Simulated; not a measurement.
# Ab initio melt-quench of Bi3.2O66.1Te30.6 (124 atoms), part 7 of 7

Aim: cool Bi3.2O66.1Te30.6 (124 atoms) from the melt with forces from DFT, and see what structure freezes in.

Kohn-Sham DFT, PBE+D3(BJ), PAW (set soft_2, large core), plane waves.

The cell: 4 Bi, 82 O and 38 Te. Only the Γ point is sampled, in a cell whose shortest periodic width is 13 Å. No spin–orbit coupling is included.

So far, density (g/cm³): step 5 (distances and neighbours late in the run) 5.43; step 8 (structure statistics late in the run) 5.43; step 10 (distances and neighbours after relaxation) 5.63.

### Step 12. Functional HSE06+D3(BJ) (small core)

HSE06 mixes in a quarter of exact exchange at short range, which counters self-interaction, at a higher cost. Besides, the parameters of the dispersion term change with the functional and the potentials change from large to small cores.

This step: Kohn-Sham DFT, HSE06+D3(BJ), PAW (set soft_2), plane waves.

Contents of input.yaml:

```yaml
crystal:
  lattice:
    - [12.62633, -0.12054, -0.06162]
    - [-0.12054, 12.8051, -0.4633]
    - [-0.06162, -0.4633, 12.78139]
  atoms:
    [... the 124 atom lines of step 11 ...]
kpoints:
  mp_grid: { grid: [1, 1, 1] }
hamiltonian:
  xc: hse06
  dispersion: d3bj
scf:
  occupations: { method: fermi_dirac, width: 0.05 }
output:
  forces: true
  stress: true
  populations: true
  dos:
    method: { smearing: { sigma: 0.15 } }
    de: 0.1
    projected: { site_lists: { Bi: [Bi], O: [O], Te: [Te] } }
  eigenvalues: true
```

On the command line:

```bash
dft run input.yaml --threads 32 --pin off --max-ram 143360MiB --backend cuda --events-out ev --progress --plain --runs-dir out
```

Numbers of over 12 decimals in the logs are rounded to 6 here.

The log of the run:

```text
[...]
Warning: output.stress: scf.exx.energy_threshold = 1e-6 eV is looser than the 1.6e-7 eV advised for a stress under a hybrid functional (1e-8 eV for each atom of the cell: 124, of which 16 are counted). Every SCF of the exchange loop can meet its threshold on dr2 while the loop round them stops early: [...]
[...]
Crystal: 124 atoms, lattice volume = 2063.562 Å³
Basis set: ecut = 420 eV, 40363 PW (Γ), exchange–correlation on 180×180×180 points (8 copies of the dense FFT grid, shifted against one another)
Bands: 704, of which v1, the nominal top of the filled ones, is band 580 counted from 1 (579 counted from 0)
Symmetry: 1 space group operations
[...]
k-points: 1
[...]
SCF iter   1: F=—  HF=-361293.671151 eV  |F-HF|=—  |Δ(HF+E_count)|=         —  Δρ=4.55e-3  dr2=7.51e-1  ethr=1.77e-3  ⟨swp⟩=6.0  Hψ=2958  notcnv=0
[...]
SCF iter   2: F=—  HF=-361293.798486 eV  |F-HF|=—  |Δ(HF+E_count)|=   1.27e-1  Δρ=5.77e-3  dr2=1.31e0  ethr=6.47e-5  ⟨swp⟩=15.0  Hψ=2086  notcnv=0  defer=2
[...]
SCF iter   7: F=-361293.585303 eV  HF=-361293.585283 eV  |F-HF|=2.02e-5  |Δ(HF+E_count)|=   2.03e-4  Δρ=9.29e-5  dr2=1.30e-4  ethr=4.50e-8  ⟨swp⟩=4.0  Hψ=1501  notcnv=0
SCF 1 stopped early in 7 iterations: F = -361293.585303 eV  dr2 = 1.30e-4
[...]
Exchange kernel: α = 0.2500, screened, ω = 0.2079 Å⁻¹, Wigner–Seitz truncation, v(0) = 996.4972 eV·Å³, q-mesh 1×1×1, nearest image of the exchange supercell L = 12.63 Å, pair-density grid 64×64×64, without the augmentation charges, whose exchange is taken in its separable form (sized by the pseudopotential files, [...]
Frozen-core exchange: fock
SCF iter   1: F=—  HF=-361442.080649 eV  |F-HF|=—  |Δ(HF+E_count)|=         —  Δρ=9.20e-3  dr2=2.00e0  ethr=1.12e-7  ⟨swp⟩=16.0  Hψ=4912  notcnv=0  reapply=1
[...]
SCF iter   2: F=—  HF=-361441.574142 eV  |F-HF|=—  |Δ(HF+E_count)|=   5.07e-1  Δρ=6.95e-3  dr2=6.93e-1  ethr=1.12e-7  ⟨swp⟩=5.0  Hψ=3099  notcnv=0
[...]
SCF iter   8: F=-361441.929813 eV  HF=-361441.929903 eV  |F-HF|=8.93e-5  |Δ(HF+E_count)|=   6.32e-4  Δρ=6.78e-5  dr2=2.03e-4  ethr=9.00e-9  ⟨swp⟩=4.0  Hψ=2948  notcnv=0
SCF 2 stopped early in 8 iterations: F = -361441.929813 eV  dr2 = 2.03e-4
  Residual-converged pass: ⟨swp⟩=4.0  Hψ=2210  notcnv=0  max |occ|·‖R‖ = 3.6e-6 eV (tolerance 6.7e-6 eV)  dr2=2.02e-4  dr2_onsite=4.24e-6  max |Δocc| = 2.9e-17
hybrid outer 1: dexx = +5.768e-1 eV, tail = 2.80e-3 eV
[...]
Frozen-core exchange: fock
SCF iter   1: F=—  HF=-361441.918264 eV  |F-HF|=—  |Δ(HF+E_count)|=         —  Δρ=1.20e-4  dr2=3.10e-4  ethr=1.21e-6  ⟨swp⟩=11.0  Hψ=1529  notcnv=0
[...]
SCF iter   8: F=-361441.918261 eV  HF=-361441.918261 eV  |F-HF|=2.56e-9  |Δ(HF+E_count)|=   1.26e-8  Δρ=5.53e-7  dr2=1.17e-8  ethr=5.43e-12 (applied; sched 5.33e-12)  ⟨swp⟩=3.0  Hψ=1295  notcnv=0
SCF 3 converged in 8 iterations: F = -361441.918261 eV  dr2 = 1.17e-8
[...]
hybrid outer 2: dexx = +4.196e-5 eV, tail = 4.50e-7 eV, Δε = 7.77e-3 eV (about 1.61e-4 eV left of the loop's levels), ΔF = 1.92e-2 eV/Å (tail 1.86e-3)
[...]
Frozen-core exchange: fock
SCF iter   1: F=—  HF=-361441.918261 eV  |F-HF|=—  |Δ(HF+E_count)|=         —  Δρ=1.83e-6  dr2=4.10e-8  ethr=1.94e-10  ⟨swp⟩=20.0  Hψ=2587  notcnv=2  reapply=1
[...]
SCF iter   2: F=-361441.918261 eV  HF=-361441.918261 eV  |F-HF|=2.56e-9  |Δ(HF+E_count)|=   3.84e-9  Δρ=5.22e-7  dr2=5.28e-9  ethr=1.13e-11 (applied; sched 2.65e-12)  ⟨swp⟩=3.0  Hψ=1483  notcnv=0
SCF 4 converged in 2 iterations: F = -361441.918261 eV  dr2 = 5.28e-9
[...]
hybrid SCF converged: 3 outer / 18 inner (+7 warm-up), last move |dexx| = 1.03e-8 eV, tail = 1.13e-8 eV
Stability not checked: this state was not tested for a lower state beside it, because the functional holds exact exchange (a hybrid, or Hartree-Fock), whose exchange loop this test does not read (fock_operator; see scf.lower_state_search)
Free energy (F): -361441.918261 eV
Frozen-core exchange: fock
[...]
Internal energy: -361441.918261 eV  (E = F + TS)
E sigma→0 (E₀):  -361441.918261 eV
Fermi energy:    8.390814 eV
[...]
Σ components = -361441.918261   (vs F -361441.918261, Δ=5.82e-11)
--- Forces (eV/Å), atoms counted from 1 ---
[... 124 lines of forces left out ...]
  max |Σ_I F_I| component: 7.38e-5 eV/Å
--- Stress (GPa, compression-positive) ---
       -6.342779       0.079167       0.036850
        0.079167      -6.434388      -0.040221
        0.036849      -0.040221      -6.660968
  P = ⅓ Tr σ = -6.4794 GPa (-64.794 kbar)
--- Band table (eV) ---
[... left out ...]
--- Löwdin populations: 124 sites ---
  site symbol       q [e]
[... 124 lines, one an atom, left out ...]
  spilling = 0.007647 (of n_electrons = 1160.000000)
```

Elapsed: 28 s, on 1 × NVIDIA GB200 with 32 threads of Arm Neoverse V2, shared host; peak memory 9.9 GiB.

That memory is the host's.

The program notes that the exchange threshold is loose for the stress.

Geometry and reference: those of the single point of the relaxed cell.

Keys that differ from the reference: hamiltonian.pseudopotentials.core removed, hamiltonian.pseudopotentials.kind removed and hamiltonian.xc = "hse06".

Forces differ from those of the single point of the relaxed cell by 551 meV/Å r.m.s.; the pressure by -6.5 GPa and the gap by +0.94 eV.

The run gave:

* free energy: -361441.9183 eV
* free energy per atom: -2914.8542 eV/atom
* SCF cycles: 25
* pressure: -6.479 GPa
* r.m.s. force component: 0.5528 eV/Å
* longest force: 1.447 eV/Å
* Fermi energy: 8.391 eV
* gap (highest filled to lowest empty level): 2.466 eV
* spilling of the projection: 0.007647

Length of the force by element:

```
element  coordination  atoms  mean length of the force (eV/Å)  spread  least   most
     Bi           all      4                            0.603   0.192  0.389  0.888
      O           all     82                            0.777   0.129  0.444   1.07
     Te           all     38                             1.26   0.133  0.754   1.45
```

Löwdin charges by element (they lack the spilled electrons, 0.072 e an atom on average):

```
element  coordination  atoms  mean charge (e)  spread   least    most
     Bi           all      4             1.56  0.0307    1.52    1.61
      O           all     82           -0.874  0.0705  -0.934  -0.446
     Te           all     38             1.95   0.165   0.967    2.06
```

States in the cell by windows of 1 eV, zero at the Fermi level; some projections on atomic orbitals stand beside the total:

```
from (eV)  to (eV)  total   O p  Te p  Te s
      -14      -13   24.1   7.4   1.0  11.5
      -13      -12   24.9   7.1   1.2  11.2
      -12      -11   14.0   3.5   0.7   5.6
      -11      -10    2.2   0.4   0.2   0.9
      -10       -9   19.3  12.2   6.1   0.4
       -9       -8   53.3  33.9  15.4   1.2
       -8       -7   60.9  41.1  14.3   1.2
       -7       -6   59.9  44.0  10.5   1.2
       -6       -5   82.5  70.5   6.5   1.2
       -5       -4  109.7  99.8   4.4   1.8
       -4       -3   79.9  65.6   5.8   5.3
       -3       -2   24.6  17.2   3.1   3.1
       -2       -1    2.0   0.6   1.3   0.0
       -1        0    0.0   0.0   0.0   0.0
        0        1    0.1   0.0   0.0   0.0
        1        2   28.5   5.2  17.1   0.4
        2        3   51.8  10.7  29.4   0.8
        3        4   50.1  12.2  26.4   1.1
```

Between -26 and -14 eV lie 194 more states.

The stored curve holds about 752 of the 1160 electrons; the rest, give or take the few that broadening carries across the Fermi level, lie in deeper levels below its range.

Not all projections were asked for or kept, so they needn't add up to the total.

The levels nearest the highest filled one (over half full), pooled over k-points and spins:

```
level less the highest filled one (eV)  occupation
                                 -1.37           2
                                 -1.30           2
                                 -1.17           2
                                 -1.12           2
                                -0.957           2
                                     0           2
                                  2.47           0
                                  2.61           0
                                  2.72           0
                                  2.77           0
                                  2.80           0
                                  2.82           0
```

### Step 13. Outcome

```
mean temperature, second half (liquid at 1350 K)                                : 1323 K
temperature swing, second half (liquid at 1350 K)                               : 61.07 K
mean pressure, second half (liquid at 1350 K)                                   : 1.866 GPa
slope of the conserved energy against time, by least squares (liquid at 1350 K) : -0.4428 meV/atom/ps
mean temperature, second half (held at 300 K)                                   : 300.6 K
temperature swing, second half (held at 300 K)                                  : 19.4 K
slope of the conserved energy against time, by least squares (held at 300 K)    : -0.0065 meV/atom/ps
energy change in the relaxation (cell and atoms relaxed)                        : -41.55 meV/atom
r.m.s. displacement (cell and atoms relaxed)                                    : 0.342 Å
largest displacement (cell and atoms relaxed)                                   : 0.888 Å
free energy per atom                                                            : -2290.0174 eV/atom
density                                                                         : 5.63 g/cm³
pressure                                                                        : -0.006432 GPa
r.m.s. force component                                                          : 0.00811 eV/Å
gap (highest filled to lowest empty level)                                : 1.529 eV
wall time of the 8 DFT runs                                                     : 26 min
```

**Reading.** Melting at 1800 K: by the end of the lags followed (0.43 ps), the least mobile element has a mean square displacement of 0.53 Å², too little over such short lags to show that the memory of the start is lost. Liquid at 1350 K: by the end of the lags followed (0.36 ps), the least mobile element has a mean square displacement of 0.61 Å², too little over such short lags to show that the memory of the start is lost. Liquid at 1350 K: the potential energy still drifts by -21 meV/atom between the last two quarters, so the cell isn't at equilibrium and its averages are those of a relaxing fluid. Quench from 1350 to 300 K: the potential energy falls by 173 meV/atom from the first block (1286 K) to the last (363 K); harmonic vibrations alone would give 119 meV/atom, and the rest comes from structural change and anharmonicity. Cell and atoms relaxed: the relaxation changed the energy by -41.5 meV/atom, and atoms moved by 0.34 Å r.m.s., 0.89 Å at most. The highest filled and lowest empty levels differ by 1.53 eV (at Γ alone); a semilocal functional narrows such gaps, while the missing spin–orbit coupling widens them for these heavy elements, so the errors pull opposite ways. In a disordered cell it changes from sample to sample, and tail or defect levels can set it.

HSE06 at the same geometry puts the gap at 2.47 eV, a change of +0.94 eV.

Caveats: The cell was cooled in DFT dynamics at 453 K/ps, far faster than any laboratory quench, so it likely holds more defects and strain than a real glass. At the set density the liquid holds a mean pressure of 1.9 GPa, so this isn't the functional's own density for the liquid at that temperature.

Against the measurements quoted at the start:

```
          quantity    measured   this cell  difference                 method of the measurement
    density, glass  5.43 g/cm³  5.63 g/cm³      +3.7 %                     measured bulk density
optical gap, glass      2.4 eV     1.53 eV    -0.87 eV  optical absorption, Tauc plot (indirect)
```

The cell differs from the measured density by up to 3.7 %. The structures come from short DFT dynamics in a small cell, at a density set beforehand until any relaxation of the cell. An optical gap and a spacing of Kohn–Sham levels are different quantities.

[Logs are printed without paths, hosts, clocks, repeated set-up lines and the standing remarks that a program may print on its own settings, such as how far it seeks lower states.]

[Hosts, paths, dates, database ids (printed as entryN), source tags and the programs' standing remarks are cut or masked in the printed files.]
